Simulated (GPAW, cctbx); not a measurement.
## How far are the atoms of FeO from free atoms?

Question: by how much does bonding change the X-ray structure factors of FeO, how firmly does DFT give the change, and what does a routine refinement make of it?

The structure was built from the rock-salt structure type, with a starting volume within about 10 % of a database entry's, and then relaxed; it need not be the stable form. All numbers below are calculated.

## Step 1: Find the equilibrium geometry

The density hangs on the geometry, so cell and atoms are relaxed first, with the symmetry held. The cutoff is set higher than for the density because stress converges slowly with plane waves.

Settings: GPAW 26.7.0, PBE, 900 eV, 6×6×6 k-points, Fermi–Dirac width 0.05 eV, spin-polarised, BFGS to 0.03 eV/Å.

```text
cell
1.0
     0.000000000    2.177494699    2.177494699
     2.177494699    0.000000000    2.177494699
     2.177494699    2.177494699    0.000000000
Fe O
1 1
Direct
0.000000000 0.000000000 0.000000000
0.500000000 0.500000000 0.500000000
```

```console
$ OMP_NUM_THREADS=1 mpirun -n 4 gpaw python run.py > gpaw.log
```

```text
BFGS:    0      -15.920734        0.257956
BFGS:    1      -15.923134        0.195822
BFGS:    2      -15.926036        0.006196
cell  3.0560 3.0560 3.0560  60.00 60.00 60.00
volume 20.181 A^3, largest force 0.000 eV/A, largest stress 0.10 GPa
```

After 2 steps the volume has changed by -2.3 % and the energy by -0.005 eV; the largest stress left is 0.10 GPa. It took 17 s on 4 cores of Arm Neoverse V1 (shared host), peak memory 0.79 GiB.

Relaxed structure: Fm-3m (no. 225), a = 4.3218 Å, b = 4.3218 Å, c = 4.3218 Å, α = 90.00°, β = 90.00°, γ = 90.00°.

```csv
atom,mult.,x,y,z
Fe1,4,0,0,0
O1,4,1/2,0,0
```

## Step 2: The all-electron density

X-rays see the whole electron density, so the PAW density is rebuilt with its core regions. Subtracting spherical free atoms from the same code cancels the cores and leaves the deformation density Δρ, the part due to bonding.

Settings: PBE, 550 eV, 8×8×8 k-points, Fermi–Dirac width 0.05 eV, spin-polarised; primitive cell of 2 atoms.

```console
$ OMP_NUM_THREADS=1 mpirun -n 4 gpaw python run.py > gpaw.log
```

```text
|iter:   1|       0s |  -16.130244 | -0.00 |       |  +3.0024|
|iter:   2|       1s |  -15.924018 | -1.80 | -0.73 |  +3.0525|
|iter:   3|       1s |  -15.634317 | -1.64 | -0.77 |  +3.5982|
...
|iter:   8|       3s |  -15.690639c| -5.45 | -3.19 |  +4.0040|
|iter:   9|       3s |  -15.690642c| -6.66 | -3.67 |  +4.0034|
|iter:  10|       4s |  -15.690642c| -7.71c| -4.62c|  +4.0035|
```

```text
grid (36, 36, 36)  electrons 34.000  moved by bonding 0.463 e
deformation density beyond 0.5 A of the nuclei: max 0.161, min -0.106 e/A^3
atom        x       y       z   Voronoi charge  moment
Fe1    0.0000  0.0000  0.0000      0.264       3.55
O 2    0.5000  0.5000  0.5000     -0.264       0.24
mean inner potential of superposed free atoms 21.157 V
total magnetic moment 4.004 muB
```

Deformation density in a plane through the shortest contact of the Fe atom at the origin, in 0.01 e/Å³ (clipped at ±99); x from -1.6 to 3.8 Å, y from 2.4 down to -2.4 Å:

```text
 -2  -5   6  13   .   .  13   5  -5  -1   .   .  -1  -5   5  13
 -5  -5   6  13   .   .  14   6  -6  -5   .   .  -5  -6   5  13
 -3  -4   2   7  13  13   7   1  -4  -3  -4  -5  -3  -4   1   7
 -4  -3  -2   1   4   4   0  -2  -3  -4  -4  -4  -4  -3  -2   0
  4  -1  -4  -5  -7  -7  -5  -4  -1   4   8   8   5  -1  -4  -5
 10   3  -5   1   .   .   0  -4   4  10   .   .  11   4  -4  -1
 14   6  -6 -12   .   . -11  -6   6  13   .   .  13   6  -5 -10
 10   3  -5   1   .   .   0  -4   4  10   .   .  10   4  -4   0
  4  -1  -4  -5  -7  -7  -5  -4  -1   4   8   8   4  -1  -4  -5
 -4  -3  -2   0   4   4   0  -2  -3  -4  -4  -4  -4  -4  -2   0
 -3  -4   2   8  14  13   7   1  -4  -3  -4  -5  -3  -4   1   7
 -5  -5   6  14   .   .  13   6  -5  -5   .   .  -6  -6   5  14
 -2  -5   6  13   .   .  13   5  -5  -2   .   .  -1  -5   5  13
```

Atoms in or within 0.15 Å of the plane: Fe (2.2, 2.2), Fe (2.2, -2.2), Fe (0.0, 0.0), O (2.2, 0.0), O (0.0, 2.2), O (0.0, -2.2) Å. Dots mark points within about 0.45 Å of a nucleus; large values next to them are atomic features.

O gains most (-0.26 e) and Fe loses most (+0.26 e), as electronegativity suggests. Such charges fall far short of formal ones, since overlapping free atoms already put density on their neighbours. Along the shortest contact from the Fe atom at the map's origin, Fe–O at 2.16 Å, Δρ is 0.00 e/Å³ at the midpoint and highest, +0.14, 1.56 Å from Fe (points within 0.5 Å of a nucleus left out): little sits at the middle, as in a polar contact, whose build-up shifts to the more electronegative atom. At the midpoints of other shortest contacts it is -0.03 (Fe–Fe, 3.06 Å) e/Å³. Point values carry grid noise of about 0.01 e/Å³. The cell's moment is 4.00 μB; the largest inside an atomic sphere is 3.55 μB. The run needed 10 iterations, 8.2 s.

## Step 3: Structure factors

The Fourier components of Δρ, added to those of the free atoms, give the static X-ray structure factors; the Mott–Bethe relation turns them into the Fourier components V of the potential that fast electrons feel.

```text
static structure factors of the conventional cell: F in electrons, V (Mott-Bethe) in volts
   h  k  l      d  |F| table  |F| free   |F| DFT   change   |V| free  |V| DFT  change %
   1  1  1  2.4952    57.681    57.495    56.734   -0.761     5.128    5.397      5.2
   0  2  0  2.1609    96.334    95.795    96.906    1.111    10.660   10.365     -2.8
   0  2  2  1.5280    78.599    78.320    78.722    0.402     7.647    7.593     -0.7
   1  3  1  1.3031    44.509    44.368    44.647    0.279     2.664    2.637     -1.0
   2  2  2  1.2476    67.288    67.236    67.410    0.174     6.077    6.062     -0.3
   0  4  0  1.0805    59.421    59.477    59.418   -0.059     5.072    5.076      0.1
   1  3  3  0.9915    36.420    36.422    36.599    0.178     1.986    1.976     -0.5
   0  4  2  0.9664    53.665    53.782    53.756   -0.026     4.360    4.361      0.0
```

The largest X-ray change is +1.11 e on 020, 1.2 % of |F|. For electrons V goes as (Z − F)/g², so a change of F counts against Z − F, which is small at low angle and wherever the atoms' terms cancel: |V| of 111 moves by +5.2 % (5.13 to 5.40 V) against -1.3 % in |F|. The last three rows change by 0.18 e or less, against 1.11 e at the top: the effect is concentrated at low angle. The tabulated Hartree–Fock atoms differ from the free DFT atoms by up to 0.54 e, so the choice of reference atom matters too.

## Step 4: The functional ladder

The same geometry is run with other functionals, to see whether the bonding signal is larger than the spread between approximations. Free atoms are LDA for LDA and PBE otherwise, meta-GGAs and hybrids keep PBE cores; hybrids take a coarser mesh, so PBE is repeated on it.

```
                 run  ΔF 020 (e)  ΔF 111 (e)  ΔF 022 (e)  q(O) (e)  moved (e)    time
                 PBE      +1.111      -0.761      +0.402    -0.264      0.463   8.2 s
                 LDA      +1.029      -0.702      +0.341    -0.246      0.429   8.1 s
                RPBE      +1.157      -0.778      +0.434    -0.273      0.481   8.2 s
              r2SCAN      +1.257      -0.881      +0.458    -0.311      0.534    18 s
         HSE06 4×4×4      +1.124      -0.969      +0.389    -0.324      0.515  14 min
           PBE 4×4×4      +1.102      -0.762      +0.401    -0.263      0.459   6.1 s
          PBE 300 eV      +0.748      -0.484      -0.009    -0.231      0.543   5.7 s
          PBE 750 eV      +1.118      -0.765      +0.409    -0.264      0.458   8.2 s
           PBE 3×3×3      +1.116      -0.798      +0.406    -0.271      0.458   5.6 s
PBE 150 eV (unsound)      -1.695      +1.777      -2.990    +0.235      1.405   5.5 s
```

At the base's settings ΔF(020) spans +1.029 to +1.257 e, a spread of 21 % of the PBE value; over the three listed reflections the spread is at most 29 %, so the sign holds and the size hangs on the functional. Like for like on the coarse mesh, ΔF(020) goes from +1.102 e (PBE) to +1.124 e (HSE06), at 140 times the time; the mesh alone moves PBE by -0.009 e. The run marked unsound (cutoff far too low) misses ΔF(020) by 2.806 e. The hybrid runs use crystal symmetry and a single coarse mesh, with no separate check of either. Times are from shared hosts.

## Step 5: Refining ordinary atoms against data with bonding

Routine crystallography fits spherical atoms. To see the bias, intensities are simulated from tabulated atoms plus the DFT change ΔF, so that bonding alone can misfit (644 reflections of the full sphere, merged to the counts below, to 0.5 Å, 0.5 % proportional noise plus counting noise, assumed isotropic U as listed, Δρ smeared by the mean U) and refined with cctbx over different ranges.

```csv
range,data,R1,GooF,U Fe1 (true 0.009),U O1 (true 0.0127),largest shift (Å),"Δρ max, min (e/Å³)"
all data,31,0.0043,3.05,0.0090,0.0127,0.0000,"0.13, -0.13"
"low resolution, d > 0.84",9,0.0051,5.53,0.0090,0.0129,0.0000,"0.12, -0.05"
"high order, d < 0.75",19,0.0029,1.42,0.0089,0.0125,0.0000,"0.06, -0.12"
"occupancies free, d > 0.7",15,0.0034,3.52,0.0091,0.0139,0.0000,"0.08, -0.08"
```

With all data GooF is 3.05, so the misfit of spherical atoms stands above the noise; the top residual peak lies 0.62 Å from O and 1.87 Å from Fe. No U is off by more than 3 s.u. at low resolution. Symmetry fixes every coordinate, so the shifts are zero by construction. With Fe1 held at 1 and the scale free, the other occupancies refine to O1 1.027(0.011), within three s.u. of full.

## Step 6: Answer

Bonding moves 0.46 e in the primitive cell of FeO and changes the structure factors of the conventional cell in the table above by at most 1.11 e (020, 1.2 %), and among reflections above 2 % of the strongest by up to 1.3 % (111). The shortest bond, Fe–O, has Δρ = 0.00 e/Å³ at its midpoint, low for a shared bond; with the charge transfer this is a polar contact. At the base's settings ΔF(020) spans +1.029 to +1.257 e, a spread of 21 % of the PBE value; over the three listed reflections the spread is at most 29 %, so the sign holds and the size hangs on the functional. With all data GooF is 3.05, so the misfit of spherical atoms stands above the noise. Limits: static density, frozen cores, no spin–orbit coupling; a ferromagnetic start is the only order tried, and the real ground state may be antiferromagnetic or insulating; no Hubbard U on Fe.

[Outputs are excerpts: Python notices, other lines and further rows are left out; steps that failed or that the build refused (PBEsol, TPSS) are not shown.]

[Logs are printed without paths, hosts, clocks, repeated set-up lines and the standing remarks that a program may print on its own settings, such as how far it seeks lower states.]
